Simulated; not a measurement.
# Pulling apart: apex to apex contact, between Al (111) faces with adatoms, part 3 of 6

Wanted: the geometry, energy and conductance at each step of a pull.

DFT PBE, plane waves, PAW; relaxation of a junction, electrodes held but for their tips (the session's first sound run).

So far, conductance of the junction (G₀): step 3 (transmission between the leads, displacement 0 Å) 1.19.

**5. The open system, displacement 0.35 Å**

This step: DFT PBE, plane waves, PAW; transmission of a junction between electrodes.

The transmission is computed for this geometry in the same way.

input.yaml

```yaml
crystal:
  lattice:
    - [8.570134188, 0.0, 0.0]
    - [4.285067094, 7.4219539206, 0.0]
    - [0.0, 0.0, 16.5894614693]
  atoms:
    - { symbol: Al, position: [0.8333333333, 0.8333333333, 0.0] }
    - { symbol: Al, position: [0.833333333, 0.166666667, 0.0] }
    - { symbol: Al, position: [0.833333333, 0.5, 0.0] }
    - { symbol: Al, position: [0.166666667, 0.833333333, 0.0] }
    - { symbol: Al, position: [0.1666666667, 0.1666666667, 0.0] }
    - { symbol: Al, position: [0.166666667, 0.5, 0.0] }
    - { symbol: Al, position: [0.5, 0.833333333, 0.0] }
    - { symbol: Al, position: [0.5, 0.166666667, 0.0] }
    - { symbol: Al, position: [0.5, 0.5, 0.0] }
    - { symbol: Al, position: [0.9444444443, 0.9444444443, 0.140601013] }
    - { symbol: Al, position: [0.944444444, 0.277777778, 0.140601013] }
    - { symbol: Al, position: [0.9444444443, 0.6111111113, 0.140601013] }
    - { symbol: Al, position: [0.277777778, 0.944444444, 0.140601013] }
    - { symbol: Al, position: [0.277777778, 0.277777778, 0.140601013] }
    - { symbol: Al, position: [0.277777778, 0.611111111, 0.140601013] }
    - { symbol: Al, position: [0.6111111113, 0.9444444443, 0.140601013] }
    - { symbol: Al, position: [0.611111111, 0.277777778, 0.140601013] }
    - { symbol: Al, position: [0.611111111, 0.611111111, 0.140601013] }
    - { symbol: Al, position: [0.0555555557, 0.0555555557, 0.281202026] }
    - { symbol: Al, position: [0.0555555557, 0.3888888887, 0.281202026] }
    - { symbol: Al, position: [0.055555556, 0.722222222, 0.281202026] }
    - { symbol: Al, position: [0.3888888887, 0.0555555557, 0.281202026] }
    - { symbol: Al, position: [0.388888889, 0.388888889, 0.281202026] }
    - { symbol: Al, position: [0.388888889, 0.722222222, 0.281202026] }
    - { symbol: Al, position: [0.722222222, 0.055555556, 0.281202026] }
    - { symbol: Al, position: [0.722222222, 0.388888889, 0.281202026] }
    - { symbol: Al, position: [0.722222222, 0.722222222, 0.281202026] }
    - { symbol: Al, position: [0.5, 0.5, 0.4177240512] }
    - { symbol: Al, position: [0.5, 0.5, 0.5822759488] }
    - { symbol: Al, position: [0.277777778, 0.277777778, 0.718797974] }
    - { symbol: Al, position: [0.277777778, 0.611111111, 0.718797974] }
    - { symbol: Al, position: [0.277777778, 0.944444444, 0.718797974] }
    - { symbol: Al, position: [0.611111111, 0.277777778, 0.718797974] }
    - { symbol: Al, position: [0.611111111, 0.611111111, 0.718797974] }
    - { symbol: Al, position: [0.6111111113, 0.9444444443, 0.718797974] }
    - { symbol: Al, position: [0.944444444, 0.277777778, 0.718797974] }
    - { symbol: Al, position: [0.9444444443, 0.6111111113, 0.718797974] }
    - { symbol: Al, position: [0.9444444443, 0.9444444443, 0.718797974] }
    - { symbol: Al, position: [0.388888889, 0.388888889, 0.859398987] }
    - { symbol: Al, position: [0.388888889, 0.722222222, 0.859398987] }
    - { symbol: Al, position: [0.3888888887, 0.0555555557, 0.859398987] }
    - { symbol: Al, position: [0.722222222, 0.388888889, 0.859398987] }
    - { symbol: Al, position: [0.722222222, 0.722222222, 0.859398987] }
    - { symbol: Al, position: [0.722222222, 0.055555556, 0.859398987] }
    - { symbol: Al, position: [0.0555555557, 0.3888888887, 0.859398987] }
    - { symbol: Al, position: [0.055555556, 0.722222222, 0.859398987] }
    - { symbol: Al, position: [0.0555555557, 0.0555555557, 0.859398987] }
kpoints:
  mp_grid: { grid: [4, 4, 1] }
scf:
  occupations: { method: fermi_dirac, width: 0.1 }
hamiltonian:
  xc: pbe
output:
  transmission: { leads: [[38, 8]], e_range: [-0.5, 0.5], de: 0.035, kmesh: [4, 4] }
  write_potential: true
  write_density: true
  volumetric_format: npy
```

Command:

```bash
$ dft run input.yaml --threads 16 --pin off --max-ram 61440MiB --backend cuda --events-out ev --progress --plain --runs-dir out --max-vram 78GiB
```

Numbers of over 12 decimals in the logs are rounded to 6 here.

The program printed:

```text
[...]
GPU FFT provider: cuFFT
GPU libraries: cuBLAS 13.8.1, cuFFT 12.4.0, cuSOLVER 12.3.2
[...]
Crystal: 47 atoms, lattice volume = 1055.208 Å³
Basis set: ecut = 420 eV, 20593 PW (Γ)
Bands: 118, of which v1, the nominal top of the filled ones, is band 71 counted from 1 (70 counted from 0)
Symmetry: 12 space group operations
[...]
k-points: 4 of 16
[...]
GPU buffer pool allocated for 432000 grid points (all kernels)
[...]
SCF iter   1: F=—  HF=-25255.426349 eV  |F-HF|=—  |Δ(HF+E_count)|=         —  Δρ=2.19e-3  dr2=4.99e-1  ethr=1.77e-3  ⟨swp⟩=10.0  Hψ=2874  notcnv=0  defer=7
[...]
SCF iter   7: F=-25255.383976 eV  HF=-25255.383976 eV  |F-HF|=7.06e-10  |Δ(HF+E_count)|=   7.50e-8  Δρ=5.09e-7  dr2=6.20e-9  ethr=7.09e-11  ⟨swp⟩=22.2  Hψ=1949  notcnv=0
SCF 1 converged in 7 iterations: F = -25255.383976 eV  dr2 = 6.20e-9
[...]
transmission: 15 of 84 steps passed
transmission: 21 of 84 steps passed
[...]
transmission: 84 of 84 steps passed
[...]
SCF converged after 7 iterations
Free energy (F): -25255.383976 eV
[...]
Internal energy: -25254.704008 eV  (E = F + TS)
E sigma→0 (E₀):  -25255.043992 eV
Entropy (-TS):   -0.679968 eV (-14.467 meV/atom)
Fermi energy:    4.811869 eV
[...]
--- Band table (eV) ---
  k-point 0: bands = [... 67 lower, 4.3089, 4.4430, 4.5425, 4.6629, 4.6629, 4.8920, 4.8920, 4.8982, ... 43 higher]
  k-point 1: bands = [... 67 lower, 4.3822, 4.4451, 4.6016, 4.8398, 4.8653, 4.9047, 4.9718, 4.9828, ... 43 higher]
  k-point 2: bands = [... 67 lower, 4.4303, 4.8124, 4.8983, 4.9535, 5.0385, 5.0991, 5.2415, 5.5016, ... 43 higher]
  k-point 3: bands = [... 67 lower, 4.5415, 4.6889, 4.7309, 4.9129, 4.9429, 5.0443, 5.2989, 5.3052, ... 43 higher]
--- Transmission ---
  basis      : 559 plane waves across, 21 finite elements along
  points     : 4, standing for a mesh of 4 x 4
  on the GPU : 4 of these points
[...]
filled         : 23.3 meV over the level at which it is neutral
    channels       : 1.206250e1 a spin
[...]
junction   : crystal 0 to crystal 0, 0.47 to 14.73 Å
    transmission   : 1.220314e0 a spin
[...]
resistance     : 6.2901e-3 Ω µm² beyond half of each lead's own
```

Wall time 41 s (1 × NVIDIA GB200 with 16 threads of Arm Neoverse V2, shared host); peak memory 4.7 GiB.

Numbers from this step:

| Quantity | Value |
| --- | --- |
| energy at zero smearing | -25255.0440 eV |
| transmission at the energy nearest the Fermi level, one spin | 1.220 |
| step of the lead's Hamiltonian | 39.1 meV |
| conductance of the junction | 1.177 G₀ |

The transmission, one spin by energy, zero at the Fermi level:

```tsv
energy (eV)	transmission, one spin
-0.500	1.09
-0.465	1.09
-0.430	0.891
-0.395	0.960
-0.360	1.01
-0.325	1.06
-0.290	1.11
-0.255	1.15
-0.220	1.19
-0.185	1.23
-0.150	1.28
-0.115	1.48
-0.080	1.43
-0.045	1.10
-0.010	1.22
0.025	1.17
0.060	1.27
0.095	1.33
0.130	1.40
0.165	1.47
0.200	1.51
0.235	1.54
0.270	1.60
0.305	1.71
0.340	1.62
0.375	1.46
0.410	1.39
0.445	1.42
0.480	1.41
```

The conductance is 1.18 G₀. The conductance is 0.99 times that of the last run that gave one. The lead's Hamiltonian steps by 39.1 meV, which the program calls too much for a lead. The largest term of the program's error estimate is over 1000 %, from the steps of its leads' Hamiltonians or their offsets.

**6. Relaxation of the scattering region, displacement 0.7 Å**

This step: DFT PBE, plane waves, PAW; relaxation of a junction, electrodes held but for their tips.

The electrodes are moved to a displacement of 0.7 Å, starting from the last relaxed geometry, with the added length put in thirds behind each tip atom and into one gap between the tips; the free atoms then relax.

The cell differs from the one that the last finished run ended in (c 16.589 → 16.939 Å).

input.yaml

```yaml
crystal:
  lattice:
    - [8.570134188, 0.0, 0.0]
    - [4.285067094, 7.4219539206, 0.0]
    - [0.0, 0.0, 16.9394614693]
  atoms:
    - { symbol: Al, position: [0.833333333, 0.833333333, 0.0] }
    - { symbol: Al, position: [0.833333333, 0.166666667, 0.0] }
    - { symbol: Al, position: [0.833333333, 0.5, 0.0] }
    - { symbol: Al, position: [0.166666667, 0.833333333, 0.0] }
    - { symbol: Al, position: [0.166666667, 0.166666667, 0.0] }
    - { symbol: Al, position: [0.166666667, 0.5, 0.0] }
    - { symbol: Al, position: [0.5, 0.833333333, 0.0] }
    - { symbol: Al, position: [0.5, 0.166666667, 0.0] }
    - { symbol: Al, position: [0.5, 0.5, 0.0] }
    - { symbol: Al, position: [0.944444444, 0.944444444, 0.137695941] }
    - { symbol: Al, position: [0.944444444, 0.277777778, 0.137695941] }
    - { symbol: Al, position: [0.944444444, 0.611111111, 0.137695941] }
    - { symbol: Al, position: [0.277777778, 0.944444444, 0.137695941] }
    - { symbol: Al, position: [0.277777778, 0.277777778, 0.137695941] }
    - { symbol: Al, position: [0.277777778, 0.611111111, 0.137695941] }
    - { symbol: Al, position: [0.611111111, 0.944444444, 0.137695941] }
    - { symbol: Al, position: [0.611111111, 0.277777778, 0.137695941] }
    - { symbol: Al, position: [0.611111111, 0.611111111, 0.137695941] }
    - { symbol: Al, position: [0.055555556, 0.055555556, 0.275391882] }
    - { symbol: Al, position: [0.055555556, 0.388888889, 0.275391882] }
    - { symbol: Al, position: [0.055555556, 0.722222222, 0.275391882] }
    - { symbol: Al, position: [0.388888889, 0.055555556, 0.275391882] }
    - { symbol: Al, position: [0.388888889, 0.388888889, 0.275391882] }
    - { symbol: Al, position: [0.388888889, 0.722222222, 0.275391882] }
    - { symbol: Al, position: [0.722222222, 0.055555556, 0.275391882] }
    - { symbol: Al, position: [0.722222222, 0.388888889, 0.275391882] }
    - { symbol: Al, position: [0.722222222, 0.722222222, 0.275391882] }
    - { symbol: Al, position: [0.5, 0.5, 0.415980386] }
    - { symbol: Al, position: [0.5, 0.5, 0.584019614] }
    - { symbol: Al, position: [0.277777778, 0.277777778, 0.724608118] }
    - { symbol: Al, position: [0.277777778, 0.611111111, 0.724608118] }
    - { symbol: Al, position: [0.277777778, 0.944444444, 0.724608118] }
    - { symbol: Al, position: [0.611111111, 0.277777778, 0.724608118] }
    - { symbol: Al, position: [0.611111111, 0.611111111, 0.724608118] }
    - { symbol: Al, position: [0.611111111, 0.944444444, 0.724608118] }
    - { symbol: Al, position: [0.944444444, 0.277777778, 0.724608118] }
    - { symbol: Al, position: [0.944444444, 0.611111111, 0.724608118] }
    - { symbol: Al, position: [0.944444444, 0.944444444, 0.724608118] }
    - { symbol: Al, position: [0.388888889, 0.388888889, 0.862304059] }
    - { symbol: Al, position: [0.388888889, 0.722222222, 0.862304059] }
    - { symbol: Al, position: [0.388888889, 0.055555556, 0.862304059] }
    - { symbol: Al, position: [0.722222222, 0.388888889, 0.862304059] }
    - { symbol: Al, position: [0.722222222, 0.722222222, 0.862304059] }
    - { symbol: Al, position: [0.722222222, 0.055555556, 0.862304059] }
    - { symbol: Al, position: [0.055555556, 0.388888889, 0.862304059] }
    - { symbol: Al, position: [0.055555556, 0.722222222, 0.862304059] }
    - { symbol: Al, position: [0.055555556, 0.055555556, 0.862304059] }
kpoints:
  mp_grid: { grid: [2, 2, 1] }
scf:
  occupations: { method: fermi_dirac, width: 0.1 }
hamiltonian:
  xc: pbe
relax:
  constraints:
    - { sites: [0, 1, 2, 3, 4, 5, 6, 7, 8, 9, 10, 11, 12, 13, 14, 15, 16, 17, 18, 19, 20, 21, 22, 23, 24, 25, 26, 29, 30, 31, 32, 33, 34, 35, 36, 37, 38, 39, 40, 41, 42, 43, 44, 45, 46] }
  f_tol: 0.05
  max_steps: 45
```

The program printed:

```text
[...]
GPU FFT provider: cuFFT
GPU libraries: cuBLAS 13.8.1, cuFFT 12.4.0, cuSOLVER 12.3.2
[...]
Crystal: 47 atoms, lattice volume = 1077.471 Å³
Basis set: ecut = 420 eV, 21099 PW (Γ), exchange–correlation on 120×120×240 points (8 copies of the dense FFT grid, shifted against one another)
Bands: 118, of which v1, the nominal top of the filled ones, is band 71 counted from 1 (70 counted from 0)
[...]
- { symbol: Al, position: [0.166667, 0.166667, 0.0] }
    - { symbol: Al, position: [0.166667, 0.500000, 0.0] }
    - { symbol: Al, position: [0.500000, 0.833333, 0.0] }
    - { symbol: Al, position: [0.500000, 0.166667, 0.0] }
[...]
- { symbol: Al, position: [0.722222222, 0.055555556, 0.862304059] }
    - { symbol: Al, position: [0.055556, 0.388889, 0.862304059] }
    - { symbol: Al, position: [0.055556, 0.722222, 0.862304059] }
    - { symbol: Al, position: [0.055556, 0.055556, 0.862304059] }
[key lines of the parts left out:]
SCF converged after 5 iterations
Free energy (F): -25256.185823 eV
Fermi energy:    4.691949 eV
```

Run time: 1.4 s. Hardware: 1 × NVIDIA GB200 with 16 threads; peak memory 1.2 GiB.

Relaxation path:

```tsv
step	energy less that of the first step (eV)	largest force component (eV/Å)
1	0.0000	0.1531
2	-0.0039	0.0479
```

Forces are held to the 12 operations that the run works with; a distortion that breaks them can't arise in this run.

The atoms that moved most (Å):

```tsv
atom	dx	dy	dz	length
Al28	0.000	0.000	-0.019	0.019
Al29	0.000	0.000	0.019	0.019
```

The largest force component on a free atom ends at 0.048 eV/Å, under the limit of 0.05. The apex atoms end 2.89 Å apart.

**7. Transmission, displacement 0.7 Å**

This step: DFT PBE, plane waves, PAW; transmission of a junction between electrodes.

The transmission is computed for this geometry in the same way.

input.yaml

```yaml
crystal:
  lattice:
    - [8.570134188, 0.0, 0.0]
    - [4.285067094, 7.4219539206, 0.0]
    - [0.0, 0.0, 16.9394614693]
  atoms:
    - { symbol: Al, position: [0.8333333333, 0.8333333333, 0.0] }
    - { symbol: Al, position: [0.833333333, 0.166666667, 0.0] }
    - { symbol: Al, position: [0.833333333, 0.5, 0.0] }
    - { symbol: Al, position: [0.166666667, 0.833333333, 0.0] }
    - { symbol: Al, position: [0.1666666667, 0.1666666667, 0.0] }
    - { symbol: Al, position: [0.166666667, 0.5, 0.0] }
    - { symbol: Al, position: [0.5, 0.833333333, 0.0] }
    - { symbol: Al, position: [0.5, 0.166666667, 0.0] }
    - { symbol: Al, position: [0.5, 0.5, 0.0] }
    - { symbol: Al, position: [0.9444444443, 0.9444444443, 0.137695941] }
    - { symbol: Al, position: [0.944444444, 0.277777778, 0.137695941] }
    - { symbol: Al, position: [0.9444444443, 0.6111111113, 0.137695941] }
    - { symbol: Al, position: [0.277777778, 0.944444444, 0.137695941] }
    - { symbol: Al, position: [0.277777778, 0.277777778, 0.137695941] }
    - { symbol: Al, position: [0.277777778, 0.611111111, 0.137695941] }
    - { symbol: Al, position: [0.6111111113, 0.9444444443, 0.137695941] }
    - { symbol: Al, position: [0.611111111, 0.277777778, 0.137695941] }
    - { symbol: Al, position: [0.611111111, 0.611111111, 0.137695941] }
    - { symbol: Al, position: [0.0555555557, 0.0555555557, 0.275391882] }
    - { symbol: Al, position: [0.0555555557, 0.3888888887, 0.275391882] }
    - { symbol: Al, position: [0.055555556, 0.722222222, 0.275391882] }
    - { symbol: Al, position: [0.3888888887, 0.0555555557, 0.275391882] }
    - { symbol: Al, position: [0.388888889, 0.388888889, 0.275391882] }
    - { symbol: Al, position: [0.388888889, 0.722222222, 0.275391882] }
    - { symbol: Al, position: [0.722222222, 0.055555556, 0.275391882] }
    - { symbol: Al, position: [0.722222222, 0.388888889, 0.275391882] }
    - { symbol: Al, position: [0.722222222, 0.722222222, 0.275391882] }
    - { symbol: Al, position: [0.5, 0.5, 0.4148423224] }
    - { symbol: Al, position: [0.5, 0.5, 0.5851576776] }
    - { symbol: Al, position: [0.277777778, 0.277777778, 0.724608118] }
    - { symbol: Al, position: [0.277777778, 0.611111111, 0.724608118] }
    - { symbol: Al, position: [0.277777778, 0.944444444, 0.724608118] }
    - { symbol: Al, position: [0.611111111, 0.277777778, 0.724608118] }
    - { symbol: Al, position: [0.611111111, 0.611111111, 0.724608118] }
    - { symbol: Al, position: [0.6111111113, 0.9444444443, 0.724608118] }
    - { symbol: Al, position: [0.944444444, 0.277777778, 0.724608118] }
    - { symbol: Al, position: [0.9444444443, 0.6111111113, 0.724608118] }
    - { symbol: Al, position: [0.9444444443, 0.9444444443, 0.724608118] }
    - { symbol: Al, position: [0.388888889, 0.388888889, 0.862304059] }
    - { symbol: Al, position: [0.388888889, 0.722222222, 0.862304059] }
    - { symbol: Al, position: [0.3888888887, 0.0555555557, 0.862304059] }
    - { symbol: Al, position: [0.722222222, 0.388888889, 0.862304059] }
    - { symbol: Al, position: [0.722222222, 0.722222222, 0.862304059] }
    - { symbol: Al, position: [0.722222222, 0.055555556, 0.862304059] }
    - { symbol: Al, position: [0.0555555557, 0.3888888887, 0.862304059] }
    - { symbol: Al, position: [0.055555556, 0.722222222, 0.862304059] }
    - { symbol: Al, position: [0.0555555557, 0.0555555557, 0.862304059] }
kpoints:
  mp_grid: { grid: [4, 4, 1] }
scf:
  occupations: { method: fermi_dirac, width: 0.1 }
hamiltonian:
  xc: pbe
output:
  transmission: { leads: [[38, 8]], e_range: [-0.5, 0.5], de: 0.035, kmesh: [4, 4] }
  write_potential: true
  write_density: true
  volumetric_format: npy
```

The program printed:

```text
[...]
GPU FFT provider: cuFFT
GPU libraries: cuBLAS 13.8.1, cuFFT 12.4.0, cuSOLVER 12.3.2
[...]
Crystal: 47 atoms, lattice volume = 1077.471 Å³
Basis set: ecut = 420 eV, 21099 PW (Γ)
Bands: 118, of which v1, the nominal top of the filled ones, is band 71 counted from 1 (70 counted from 0)
Symmetry: 12 space group operations
[...]
k-points: 4 of 16
[...]
--- Transmission ---
  basis      : 559 plane waves across, 21 finite elements along
  points     : 4, standing for a mesh of 4 x 4
  on the GPU : 4 of these points
[...]
filled         : 15.5 meV over the level at which it is neutral
    channels       : 1.206250e1 a spin
[...]
junction   : crystal 0 to crystal 0, 0.47 to 15.08 Å
    transmission   : 1.045124e0 a spin
[...]
resistance     : 6.4919e-3 Ω µm² beyond half of each lead's own
[key lines of the parts left out:]
SCF converged after 7 iterations
Free energy (F): -25255.169722 eV
Fermi energy:    4.628654 eV
```

Elapsed: 45 s, on 1 × NVIDIA GB200 with 16 threads; peak memory 4.8 GiB; 6.3 min of CPU time.

The conductance is 1.14 G₀. The conductance is 0.97 times that of the last run that gave one. The lead's Hamiltonian steps by 22.7 meV, which the program lets pass, though it counts in the error estimate. The largest term of the program's error estimate is 59 %, from the k-mesh.

(Continued in part 4 of 6.)

[Logs are printed without paths, hosts, clocks, repeated set-up lines and the standing remarks that a program may print on its own settings, such as how far it seeks lower states.]

[Hosts, paths, dates, database ids (printed as entryN), source tags and the programs' standing remarks are cut or masked in the printed files.]
